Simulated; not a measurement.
# V_Si in SiO2 (P4_2/mnm), charge −1

One charge state (−1) of a vacancy in SiO2 (P4_2/mnm), run in a cell of 96 host atoms with 1 Si taken out.

Method: plane-wave PAW DFT, r2SCAN; relaxation and single points of a defect supercell at fixed charge in a uniform background.

## 1. Starting point

The cell holds 95 atoms: 31 Si and 64 O. Its edges and angles: a = 9.926 Å, b = 9.926 Å, c = 11.836 Å, α = 53.4°, β = 53.4°, γ = 73.2°. It derives from SiO2 (space group P4_2/mnm). Nearest the centre at fractional (0.500, 0.500, 0.500): O24 at 1.76 Å, O22 at 1.76 Å, O83 at 1.76 Å, O81 at 1.76 Å, O88 at 1.81 Å, O79 at 1.81 Å, Si74 at 2.67 Å, Si14 at 2.67 Å. The cell carries charge −1.

Known beforehand: the electronic dielectric constant, (3.41, 3.41, 3.58), and the static one, (11.60, 11.60, 9.01), computed on the host (DFPT, PBEsol, on the r2SCAN cell), and a cell off the functional's own equilibrium shifts the ionic part.

The cell's shortest repeat is 9.9 Å.

The total moment is held at 3 μB.

## 2. Geometry, r2SCAN

Each atom starts 0.05 Å or so off its site in a random direction: a symmetric start keeps its symmetry, and would miss off-centre moves and Jahn–Teller distortions. Forces are taken at one point at (¼, ¼, ¼). The cell holds 1 electron more than the neutral one, with a uniform background that keeps it neutral on the whole. The moment is locked at 3 μB to get this spin state; other moments, where tried, are runs of their own.

qm1_M3.relax/input.yaml reads:

```yaml
crystal:
  lattice:
    - [0.0, 8.36959071, 5.3368095]
    - [8.36959071, 0.0, 5.3368095]
    - [8.36959071, 8.36959071, 0.0]
  atoms:
    - { symbol: Si, position: [0.0, 0.0, 0.0] }
    - { symbol: Si, position: [0.25, 0.25, 0.25] }
[... 1 atom line left out ...]
    - { symbol: Si, position: [0.375, 0.375, 0.375] }
[... 9 atom lines left out ...]
    - { symbol: Si, position: [0.25, 0.25, 0.75] }
[... 1 atom line left out ...]
    - { symbol: Si, position: [0.375, 0.375, 0.875] }
[... 1 atom line left out ...]
    - { symbol: O, position: [0.25, 0.25, 0.90305167] }
[... 1 atom line left out ...]
    - { symbol: O, position: [0.25, 0.25, 0.59694833] }
    - { symbol: O, position: [0.02805167, 0.22194833, 0.875] }
    - { symbol: O, position: [0.27805167, 0.47194833, 0.625] }
    - { symbol: O, position: [0.22194833, 0.02805167, 0.875] }
    - { symbol: O, position: [0.47194833, 0.27805167, 0.625] }
[... 3 atom lines left out ...]
    - { symbol: Si, position: [0.375, 0.875, 0.375] }
    - { symbol: O, position: [0.0, 0.5, 0.15305167] }
    - { symbol: O, position: [0.25, 0.75, 0.40305167] }
    - { symbol: O, position: [0.0, 0.5, 0.34694833] }
[... 3 atom lines left out ...]
    - { symbol: O, position: [0.22194833, 0.52805167, 0.375] }
    - { symbol: O, position: [0.47194833, 0.77805167, 0.125] }
[... 2 atom lines left out ...]
    - { symbol: Si, position: [0.125, 0.625, 0.625] }
[... 1 atom line left out ...]
    - { symbol: O, position: [0.0, 0.5, 0.65305167] }
[... 1 atom line left out ...]
    - { symbol: O, position: [0.0, 0.5, 0.84694833] }
    - { symbol: O, position: [0.25, 0.75, 0.59694833] }
[... 2 atom lines left out ...]
    - { symbol: O, position: [0.22194833, 0.52805167, 0.875] }
    - { symbol: O, position: [0.47194833, 0.77805167, 0.625] }
[... 3 atom lines left out ...]
    - { symbol: Si, position: [0.875, 0.375, 0.375] }
    - { symbol: O, position: [0.5, 0.0, 0.15305167] }
    - { symbol: O, position: [0.75, 0.25, 0.40305167] }
    - { symbol: O, position: [0.5, 0.0, 0.34694833] }
[... 1 atom line left out ...]
    - { symbol: O, position: [0.52805167, 0.22194833, 0.375] }
    - { symbol: O, position: [0.77805167, 0.47194833, 0.125] }
[... 4 atom lines left out ...]
    - { symbol: Si, position: [0.625, 0.125, 0.625] }
[... 1 atom line left out ...]
    - { symbol: O, position: [0.5, 0.0, 0.65305167] }
[... 1 atom line left out ...]
    - { symbol: O, position: [0.5, 0.0, 0.84694833] }
    - { symbol: O, position: [0.75, 0.25, 0.59694833] }
    - { symbol: O, position: [0.52805167, 0.22194833, 0.875] }
    - { symbol: O, position: [0.77805167, 0.47194833, 0.625] }
[... 3 atom lines left out ...]
    - { symbol: Si, position: [0.75, 0.75, 0.25] }
    - { symbol: Si, position: [0.625, 0.625, 0.125] }
[... 1 atom line left out ...]
    - { symbol: O, position: [0.5, 0.5, 0.15305167] }
    - { symbol: O, position: [0.75, 0.75, 0.40305167] }
    - { symbol: O, position: [0.5, 0.5, 0.34694833] }
    - { symbol: O, position: [0.75, 0.75, 0.09694833] }
    - { symbol: O, position: [0.52805167, 0.72194833, 0.375] }
    - { symbol: O, position: [0.77805167, 0.97194833, 0.125] }
    - { symbol: O, position: [0.72194833, 0.52805167, 0.375] }
[... 2 atom lines left out ...]
    - { symbol: Si, position: [0.625, 0.625, 0.625] }
[... 1 atom line left out ...]
    - { symbol: O, position: [0.5, 0.5, 0.65305167] }
[... 1 atom line left out ...]
    - { symbol: O, position: [0.5, 0.5, 0.84694833] }
[... 4 atom lines left out ...]
    - { symbol: O, position: [0.97194833, 0.77805167, 0.625] }
  host:
    repeats: [2, 2, 2]
    atoms:
      - { symbol: Si, position: [0.0, 0.0, 0.0] }
      - { symbol: Si, position: [0.5, 0.5, 0.5] }
      # ... 10 more atoms of the perfect host
total_charge: -1
basis:
  ecutwfc: 500
  xc_grid: 2
hamiltonian:
  xc: r2scan
  pseudopotentials: { kind: paw, paw: { folder: soft_1 } }
kpoints:
  mp_grid: { grid: [1, 1, 1], shift: [0.25, 0.25, 0.25] }
magnetization:
  spin_polarized: true
  initial_magnetization: 3
  spin_locking: { lock_magnetization: hard }
scf:
  occupations: { method: fixed }
  max_iter: 80
output:
  forces: true
  charged_corrections:
    epsilon: [3.41, 3.41, 3.58]
    static_epsilon: [11.6, 11.6, 9.01]
    defect_position: [0.5, 0.5, 0.5]
relax:
  f_tol: 0.02
  max_steps: 80
  random_displacement: { amplitude: 0.05, seed: 6322 }
checkpoint:
  write: "../qm1_M3.relax.run"
  compress: false
  write_wavefunctions: true
  write_every: 100000
```

On the command line:

```bash
dft run input.yaml --threads 4 --pin off --max-ram 15073MiB --backend cpu --events-out ev --progress --plain --runs-dir out
```

Numbers of over 12 decimals in the logs are rounded to 6 here.

Output:

```text
[... repeated set-up lines and file paths are left out, and long positions are rounded to six places ...]
Warning: This run holds its total moment fixed (magnetization.spin_locking.lock_magnetization: hard) and mixes its density by anderson or broyden (scf.mixing.algorithm, typed or taken by auto). [...]
Engine: dft, aarch64-unknown-linux-gnu
Pseudopotentials: kind: paw
Pseudopotential: Si, paw, valence charge 4, recommended cutoff 500 eV (meta_gga), soft_1/Si.paw
Pseudopotential: O, paw, valence charge 6, recommended cutoff 500 eV (meta_gga), soft_1/O.paw
Functional definition: r2SCAN
  parameter k0 = 0.174
  parameter k1 = 0.065
  parameter a1 = 4.9479
  exchange = r2scan_x(k0 = k0, k1 = k1, a1 = a1)
  correlation = r2scan_c
Crystal: 95 atoms, lattice volume = 747.688 Å³
Basis set: ecut = 500 eV, 18959 PW (Γ), exchange–correlation on 150×150×180 points (8 copies of the dense FFT grid, shifted against one another)
Bands: 351, of which v1, the nominal top of the filled ones, is band 255 counted from 1 (254 counted from 0)
Symmetry: 1 space group operations
k-points: 1
Non-local potential: Si, projectors of the file, l = 0: 2, l = 1: 2, l = 2: 1
Non-local potential: O, projectors of the file, l = 0: 2, l = 1: 2, l = 2: 1
PAW form: soft (Blöchl's): semilocal exchange-correlation on the pseudo side does not see the compensation charge
PAW frozen core: Si, regenerated for the run's functional (the file was generated under x = pbe(κ = 0.804, μ = 0.219515), c = pbe(β = 0.066725))
PAW frozen core: O, regenerated for the run's functional (the file was generated under x = pbe(κ = 0.804, μ = 0.219515), c = pbe(β = 0.066725))
PAW one-centre angular grid: Si, 302 points (default); XC on 160 Gauss nodes
PAW one-centre angular grid: O, 302 points (default); XC on 160 Gauss nodes
Initial density: superposition of atomic densities (chi_scale 0.1, normalization cell, long waves kept (reshape's long-wave potential 0.29 eV rms))
Starting moments: Σ|m| = 3 μB on 95 of 95 sites
Initial wavefunctions: pseudopotential atomic-orbital guess
Functional: x = r2scan, c = r2scan; τ floored in thin density (d = 2e-4 eV/Å³)
SCF iter   1: F=—  HF=-56294.954129 eV  |F-HF|=—  |Δ(HF+E_count)|=         —  Δρ=7.31e-2 (↑7.21e-2 ↓7.31e-2)  dr2=1.26e2  dr2_τ=4.36e0  dr2_m=1.65e0  M=3.000 μB ∫|m|=3.178 μB  β_m=1.20  ethr=3.10e-3  ⟨swp⟩=5.5  Hψ=2455  notcnv=0  defer=184
preconditioner: auto → Resta (q_TF=auto, 2.559 Å⁻¹)  ε∞=3.2  [insulator: Δε(μ)=0.039 eV  Ē_g=20.645 eV  n_scr=200 (ndim 8)  ℏωp=30.6 eV  f_vac=0.000  ε∞_Penn≈3.2]
spin=Collinear: Resta preconditioning applied to the charge; magnetization (m = ρ↑ − ρ↓) channel mixes plain (no charge-response kernel on spin).
SCF iter   2: F=—  HF=-56280.108389 eV  |F-HF|=—  |Δ(HF+E_count)|=    1.48e1  Δρ=4.00e-2 (↑3.92e-2 ↓4.00e-2)  dr2=3.74e1  dr2_τ=4.21e-1  dr2_m=2.00e-1  M=3.000 μB ∫|m|=3.328 μB  β_m=1.20  ethr=3.10e-3  ⟨swp⟩=3.0  Hψ=1229  notcnv=0  defer=188  κ⁻¹=1.0e0(r=1)
SCF iter   3: F=—  HF=-56279.562983 eV  |F-HF|=—  |Δ(HF+E_count)|=   5.45e-1  Δρ=2.14e-2 (↑2.02e-2 ↓2.14e-2)  dr2=6.59e0  dr2_τ=1.25e-1  dr2_m=2.02e-1  M=3.000 μB ∫|m|=3.334 μB  β_m=1.20  ethr=3.10e-3  ⟨swp⟩=3.5  Hψ=1043  notcnv=0  defer=186  κ⁻¹=1.0e-1(r=2)
SCF iter   4: F=—  HF=-56280.389372 eV  |F-HF|=—  |Δ(HF+E_count)|=   8.26e-1  Δρ=1.59e-2 (↑1.35e-2 ↓1.59e-2)  dr2=2.57e0  dr2_τ=8.67e-2  dr2_m=2.02e-1  M=3.000 μB ∫|m|=3.321 μB  β_m=1.20  ethr=1.29e-3  ⟨swp⟩=2.5  Hψ=1118  notcnv=0  defer=185  κ⁻¹=6.8e-2(r=3)
SCF iter   5: F=—  HF=-56280.736099 eV  |F-HF|=—  |Δ(HF+E_count)|=   3.47e-1  Δρ=1.09e-2 (↑1.00e-2 ↓1.09e-2)  dr2=1.24e0  dr2_τ=3.60e-2  dr2_m=4.44e-2  M=3.000 μB ∫|m|=3.309 μB  β_m=1.20  ethr=5.04e-4  ⟨swp⟩=2.0  Hψ=915  notcnv=0  defer=188  κ⁻¹=1.2e-2(r=4)
SCF iter   6: F=—  HF=-56280.936473 eV  |F-HF|=—  |Δ(HF+E_count)|=   2.00e-1  Δρ=5.95e-3 (↑5.71e-3 ↓5.95e-3)  dr2=3.52e-1  dr2_τ=1.14e-2  dr2_m=7.16e-3  M=3.000 μB ∫|m|=3.313 μB  β_m=1.20  ethr=2.43e-4  ⟨swp⟩=2.5  Hψ=916  notcnv=0  defer=188  κ⁻¹=4.0e-3(r=5)
SCF iter   7: F=—  HF=-56281.015275 eV  |F-HF|=—  |Δ(HF+E_count)|=   7.88e-2  Δρ=2.11e-3 (↑1.49e-3 ↓2.11e-3)  dr2=3.50e-2  dr2_τ=1.99e-3  dr2_m=7.92e-3  M=3.000 μB ∫|m|=3.310 μB  β_m=1.20  ethr=6.91e-5  ⟨swp⟩=2.0  Hψ=1010  notcnv=0  defer=189  κ⁻¹=1.5e-3(r=6)
SCF iter   8: F=—  HF=-56281.028539 eV  |F-HF|=—  |Δ(HF+E_count)|=   1.33e-2  Δρ=1.92e-3 (↑6.91e-4 ↓1.92e-3)  dr2=3.85e-2  dr2_τ=8.86e-4  dr2_m=5.02e-3  M=3.000 μB ∫|m|=3.312 μB  β_m=1.20  ethr=6.88e-6  ⟨swp⟩=2.0  Hψ=915  notcnv=0  defer=189  κ⁻¹=1.7e-4(r=7)
SCF iter   9: F=—  HF=-56281.027508 eV  |F-HF|=—  |Δ(HF+E_count)|=   1.03e-3  Δρ=8.55e-4 (↑5.95e-4 ↓8.55e-4)  dr2=7.46e-3  dr2_τ=2.40e-4  dr2_m=7.03e-4  M=3.000 μB ∫|m|=3.311 μB  β_m=1.20  ethr=6.88e-6  ⟨swp⟩=2.0  Hψ=909  notcnv=0  defer=189  κ⁻¹=1.6e-4(r=8)
SCF iter  10: F=—  HF=-56281.029165 eV  |F-HF|=—  |Δ(HF+E_count)|=   1.66e-3  Δρ=5.98e-4 (↑4.48e-4 ↓5.98e-4)  dr2=4.09e-3  dr2_τ=1.08e-4  dr2_m=2.38e-4  M=3.000 μB ∫|m|=3.311 μB  β_m=1.20  ethr=1.47e-6  ⟨swp⟩=2.0  Hψ=1015  notcnv=0  defer=189  κ⁻¹=4.5e-5(r=8)
SCF iter  11: F=—  HF=-56281.029530 eV  |F-HF|=—  |Δ(HF+E_count)|=   3.65e-4  Δρ=5.57e-4 (↑2.88e-4 ↓5.57e-4)  dr2=2.96e-3  dr2_τ=7.93e-5  dr2_m=3.54e-4  M=3.000 μB ∫|m|=3.311 μB  β_m=1.20  ethr=8.04e-7  ⟨swp⟩=2.0  Hψ=913  notcnv=0  defer=189  κ⁻¹=1.1e-4(r=8)
SCF iter  12: F=—  HF=-56281.029684 eV  |F-HF|=—  |Δ(HF+E_count)|=   1.54e-4  Δρ=3.06e-4 (↑2.01e-4 ↓3.06e-4)  dr2=8.77e-4  dr2_τ=1.83e-5  dr2_m=5.78e-5  M=3.000 μB ∫|m|=3.311 μB  β_m=1.20  ethr=5.82e-7  ⟨swp⟩=2.0  Hψ=722  notcnv=0  defer=189  κ⁻¹=2.2e-4(r=8)
SCF iter  13: F=—  HF=-56281.029845 eV  |F-HF|=—  |Δ(HF+E_count)|=   1.61e-4  Δρ=1.78e-4 (↑1.03e-4 ↓1.78e-4)  dr2=3.09e-4  dr2_τ=4.02e-6  dr2_m=2.33e-5  M=3.000 μB ∫|m|=3.311 μB  β_m=1.20  ethr=1.72e-7  ⟨swp⟩=2.0  Hψ=912  notcnv=0  defer=189  κ⁻¹=1.4e-4(r=8)
SCF iter  14: F=—  HF=-56281.029905 eV  |F-HF|=—  |Δ(HF+E_count)|=   6.02e-5  Δρ=1.02e-4 (↑6.80e-5 ↓1.02e-4)  dr2=9.96e-5  dr2_τ=1.07e-6  dr2_m=4.53e-6  M=3.000 μB ∫|m|=3.311 μB  β_m=1.20  ethr=6.06e-8  ⟨swp⟩=2.5  Hψ=929  notcnv=0  defer=189  κ⁻¹=2.1e-4(r=8)
SCF iter  15: F=—  HF=-56281.029925 eV  |F-HF|=—  |Δ(HF+E_count)|=   1.97e-5  Δρ=9.50e-5 (↑5.13e-5 ↓9.50e-5)  dr2=7.75e-5  dr2_τ=1.07e-6  dr2_m=6.04e-6  M=3.000 μB ∫|m|=3.311 μB  β_m=1.20  ethr=1.96e-8  ⟨swp⟩=2.0  Hψ=911  notcnv=0  defer=189  κ⁻¹=2.5e-4(r=8)
SCF iter  16: F=—  HF=-56281.029931 eV  |F-HF|=—  |Δ(HF+E_count)|=   5.50e-6  Δρ=9.25e-5 (↑4.69e-5 ↓9.25e-5)  dr2=7.62e-5  dr2_τ=1.21e-6  dr2_m=7.43e-6  M=3.000 μB ∫|m|=3.311 μB  β_m=1.20  ethr=1.52e-8  ⟨swp⟩=2.0  Hψ=909  notcnv=0  defer=189  κ⁻¹=2.1e-4(r=8)
[...]
SCF iter   7: F=—  HF=-56285.353117 eV  |F-HF|=—  |Δ(HF+E_count)|=   4.60e-7  Δρ=1.28e-5 (↑1.07e-5 ↓1.28e-5)  dr2=2.16e-6  dr2_τ=4.10e-8  dr2_m=1.09e-7  M=3.000 μB ∫|m|=3.384 μB  β_m=1.20  ethr=9.17e-10  ⟨swp⟩=2.0  Hψ=938  notcnv=0  defer=180  κ⁻¹=3.6e-4(r=6)
SCF iter   8: F=—  HF=-56285.353117 eV  |F-HF|=—  |Δ(HF+E_count)|=   3.75e-7  Δρ=7.63e-6 (↑6.73e-6 ↓7.63e-6)  dr2=7.57e-7  dr2_τ=1.32e-8  dr2_m=2.16e-8  M=3.000 μB ∫|m|=3.384 μB  β_m=1.20  ethr=4.25e-10  ⟨swp⟩=2.0  Hψ=910  notcnv=0  defer=180  κ⁻¹=5.7e-5(r=7)
SCF iter   9: F=—  HF=-56285.353118 eV  |F-HF|=—  |Δ(HF+E_count)|=   1.49e-7  Δρ=4.41e-6 (↑3.10e-6 ↓4.41e-6)  dr2=2.44e-7  dr2_τ=4.84e-9  dr2_m=1.61e-8  M=3.000 μB ∫|m|=3.384 μB  β_m=1.20  ethr=1.49e-10  ⟨swp⟩=2.0  Hψ=937  notcnv=0  defer=180  κ⁻¹=1.9e-5(r=8)
SCF iter  10: F=—  HF=-56285.353118 eV  |F-HF|=—  |Δ(HF+E_count)|=   1.58e-8  Δρ=2.44e-6 (↑1.98e-6 ↓2.44e-6)  dr2=7.84e-8  dr2_τ=1.71e-9  dr2_m=4.65e-9  M=3.000 μB ∫|m|=3.384 μB  β_m=1.20  ethr=1.96e-11  ⟨swp⟩=4.0  Hψ=1680  notcnv=0  κ⁻¹=6.8e-5(r=8)
SCF iter  11: F=—  HF=-56285.353118 eV  |F-HF|=—  |Δ(HF+E_count)|=   1.79e-8  Δρ=1.87e-6 (↑8.20e-7 ↓1.87e-6)  dr2=3.74e-8  dr2_τ=9.42e-10  dr2_m=4.76e-9  M=3.000 μB ∫|m|=3.384 μB  β_m=1.20  ethr=1.54e-11  ⟨swp⟩=3.5  Hψ=1611  notcnv=0  κ⁻¹=3.2e-5(r=8)
SCF iter  12: F=-56285.353118 eV  HF=-56285.353118 eV  |F-HF|=1.45e-9  |Δ(HF+E_count)|=   1.59e-9  Δρ=9.35e-7 (↑5.95e-7 ↓9.35e-7)  dr2=1.08e-8  dr2_τ=2.05e-10  dr2_m=7.37e-10  M=3.000 μB ∫|m|=3.384 μB  ethr=7.34e-12  ⟨swp⟩=3.0  Hψ=1544  notcnv=0
SCF 7 converged in 12 iterations: F = -56285.353118 eV  dr2 = 1.08e-8
relax step   7: F+E_penalty+E_count = -56285.35311767 eV  Δ(F+E_penalty+E_count) = -4.026e-4 eV  max|allowed force component| = 1.842e-2 eV/Å  Δτ_max = 0.0036 Å  (12 SCF iters, accepted)
NSCF: frozen V_eff on 1 k-points
the band table was solved once a step of the walk had ended and its energy, with any forces and stress, was formed, with the checks that follow a solve (3626 applications of the Hamiltonian). They found nothing against the state; [...]
iter 1 solved again at ethr=2.12e-12 eV; its pass at ethr=3.10e-3 eV (dr2=1.08e-8 eV) is discarded
SCF iter   1: F=—  HF=-56285.353118 eV  |F-HF|=—  |Δ(HF+E_count)|=         —  Δρ=9.35e-7 (↑5.95e-7 ↓9.35e-7)  dr2=1.08e-8  dr2_τ=2.05e-10  dr2_m=7.36e-10  M=3.000 μB ∫|m|=3.384 μB  β_m=1.20  ethr=2.12e-12  ⟨swp⟩=2.5  Hψ=2376  notcnv=0
SCF iter   2: F=-56285.353118 eV  HF=-56285.353118 eV  |F-HF|=1.15e-9  |Δ(HF+E_count)|=  5.68e-10  Δρ=5.56e-7 (↑5.15e-7 ↓5.56e-7)  dr2=4.54e-9  dr2_τ=8.55e-11  dr2_m=1.04e-10  M=3.000 μB ∫|m|=3.384 μB  ethr=2.12e-12  ⟨swp⟩=2.5  Hψ=1210  notcnv=0
SCF 8 converged in 2 iterations: F = -56285.353118 eV  dr2 = 4.54e-9
NSCF: frozen V_eff on 1 k-points
the band table was solved once a step of the walk had ended and its energy, with any forces and stress, was formed, with the checks that follow a solve (2297 applications of the Hamiltonian). They found nothing against the state; [...]
SCF converged after 2 iterations
Stability not checked: this state was not tested for a lower state beside it, because the mixer in use, unlike msr1, does not test its closes by its own steps (another_mixer; see scf.mixing.algorithm and scf.lower_state_search)
Magnetization: 3.0000 μB (256.0000 up, 253.0000 down)
Absolute magnetization: 3.3833 μB (∫|ρ↑−ρ↓|, with the PAW one-centre terms)
Spin contamination: 0.0094 ħ² per cell (⟨S²⟩ above its minimum at these occupations)
Per-site moments (μB) at R_I (Å): [(-0.000580471, 0.723177), (-0.000340597, 0.725660), (-0.000449194, 0.718937), [... 92 left out ...]
Free energy (F): -56285.353118 eV
Harris-Foulkes:  -56285.353118 eV  (|F-HF|=1.15e-9)
Internal energy: -56285.353118 eV  (E = F + TS)
E sigma→0 (E₀):  -56285.353118 eV
Fermi energy:    9.615388 (↑ 9.615388, ↓ 9.423936) eV
--- Per-component energies (eV) ---
  E_band       = 512.781575
  E_kinetic    = 12650.046481
  E_local      = -19659.988901  (includes V_loc(G=0)·N_el)
  E_nonlocal   = 3914.862553
  E_hartree    = 7218.786037
  E_xc         = -6302.313594
  E_vxc        = -8310.039555  (∫ρ·V_xc dr)
  E_paw        = -26677.807338  (= ΣΔE_a)
  E_vpaw       = -3016.112301  (= ΣTr[D̂ρ^β])
  E_aug_tail   = 0.020044  (compensation charges beyond the density's cutoff)
  E_vtau       = 496.420778  (kinetic-family band-sum trace: ∫τ·v_τ [+ j·A + Jᵃ·Aᵃ] dr)
  E_ewald      = -27424.544741
  E_core_change = -4.413658  (= ΣΔE_core)
  E_smearing   = -0.000000  (= −TS)
  E_closure    = -0.000000  (closes the sum)
  E_deformation_potential = -18.868994  (in the stress; not in F)
  Σ components = -56285.353118   (vs F -56285.353118, Δ=0.00e0)
--- Forces (eV/Å), atoms counted from 1 ---
  atom   1  Si     0.00378799    -0.00604175     0.00180160
  atom   2  Si    -0.00397309     0.00182645     0.00623831
  [... 11 atoms left out ...]
  atom  14  Si     0.00043513     0.00427447    -0.01331688
  [... 7 atoms left out ...]
  atom  22  O      0.00075860    -0.00478353    -0.00216069
  [... 1 atom left out ...]
  atom  24  O     -0.00350622     0.00508074    -0.00349992
  [... 5 atoms left out ...]
  atom  30  O      0.00183520     0.00181245    -0.00138157
  [... 23 atoms left out ...]
  atom  54  O      0.00388481     0.00422106    -0.00478325
  [... 19 atoms left out ...]
  atom  74  Si     0.00238815     0.00619714     0.00280329
  [... 4 atoms left out ...]
  atom  79  O      0.00435558    -0.00436727     0.00409300
  [... 1 atom left out ...]
  atom  81  O     -0.00756638    -0.00531847    -0.00150667
  [... 1 atom left out ...]
  atom  83  O     -0.00854014     0.00417530     0.00351963
  [... 4 atoms left out ...]
  atom  88  O      0.00776410    -0.00291367    -0.00526149
  [... 7 atoms left out ...]
  max |Σ_I F_I| component: 1.33e-3 eV/Å
--- Charged-cell corrections in eV (Makov–Payne, q = -1.000 e, ε = [11.600, 11.600, 9.010]) ---
  F (periodic)     = -56285.353118  (uncorrected; the corrections below are reported, never added to it)
  E_corr1          = +0.214881  (monopole, q²α_M/2ε̄L, of the cell on which ε is isotropic)
  F Makov-Payne    = -56285.138237  (F + E_corr1; no measured alignment; for a localised charge, not one spread in a band: unchecked)
  no potential alignment in this run, which stands beside a crystal: run the host's input off dft write-host-input, and read the two finished runs by dft place-levels (neither reads a slab, a wire or a sheet, whose cell leaves a vacuum)
--- Band table (eV) ---
  k-point 0 ↑: bands = ["-13.7084", "-13.0237", "-12.9001", "-12.8187", [... 343 left out ...] "23.7269", "23.7740", "23.8198", "23.8879"]
  k-point 0 ↓: bands = ["-13.6731", "-12.9918", "-12.8606", "-12.7752", [... 343 left out ...] "23.7441", "23.7855", "23.8429", "23.9164"]
--- Relaxed structure (7 steps of the walk, 7 accepted, 0 SCFs on fresh bases) ---
  F+E_penalty+E_count = -56285.35311767 eV   max|allowed force component| = 1.842e-2 eV/Å
  atoms:
    - { symbol: Si, position: [-0.000335, 5.1538247839470606e-5, 0.000211] }
    - { symbol: Si, position: [0.249412, 0.249891, 0.250411] }
    [... 11 atoms left out ...]
    - { symbol: Si, position: [0.256829, 0.257240, 0.742929] }
    [... 7 atoms left out ...]
    - { symbol: O, position: [0.259252, 0.466962, 0.637187] }
    [... 1 atom left out ...]
    - { symbol: O, position: [0.466496, 0.259766, 0.636893] }
    [... 5 atoms left out ...]
    - { symbol: O, position: [0.249204, 0.750591, 0.402987] }
    [... 23 atoms left out ...]
    - { symbol: O, position: [0.750182, 0.249667, 0.402976] }
    [... 19 atoms left out ...]
    - { symbol: Si, position: [0.742500, 0.742938, 0.257438] }
    [... 4 atoms left out ...]
    - { symbol: O, position: [0.499499, 0.499873, 0.341945] }
    [... 1 atom left out ...]
    - { symbol: O, position: [0.532748, 0.740490, 0.363590] }
    [... 1 atom left out ...]
    - { symbol: O, position: [0.739885, 0.533231, 0.363717] }
    [... 4 atoms left out ...]
    - { symbol: O, position: [0.499820, 0.500104, 0.658552] }
    [... 7 atoms left out ...]
```

Run time: 6.5 min. Hardware: 4 threads of Arm Neoverse V2, shared host; peak memory 4.1 GiB.

(Continued in part 2 of 2.)

[Logs are printed without paths, hosts, clocks, repeated set-up lines and the standing remarks that a program may print on its own settings, such as how far it seeks lower states.]

[Hosts, paths, dates, database ids (printed as entryN), source tags and the programs' standing remarks are cut or masked in the printed files.]

[A defect's name tells the site on which it was built; relaxed atoms can leave that site.]

[For some hosts the program warned that the k-mesh of the response run may be too coarse for force constants and the static dielectric constant; such warnings are not shown here.]
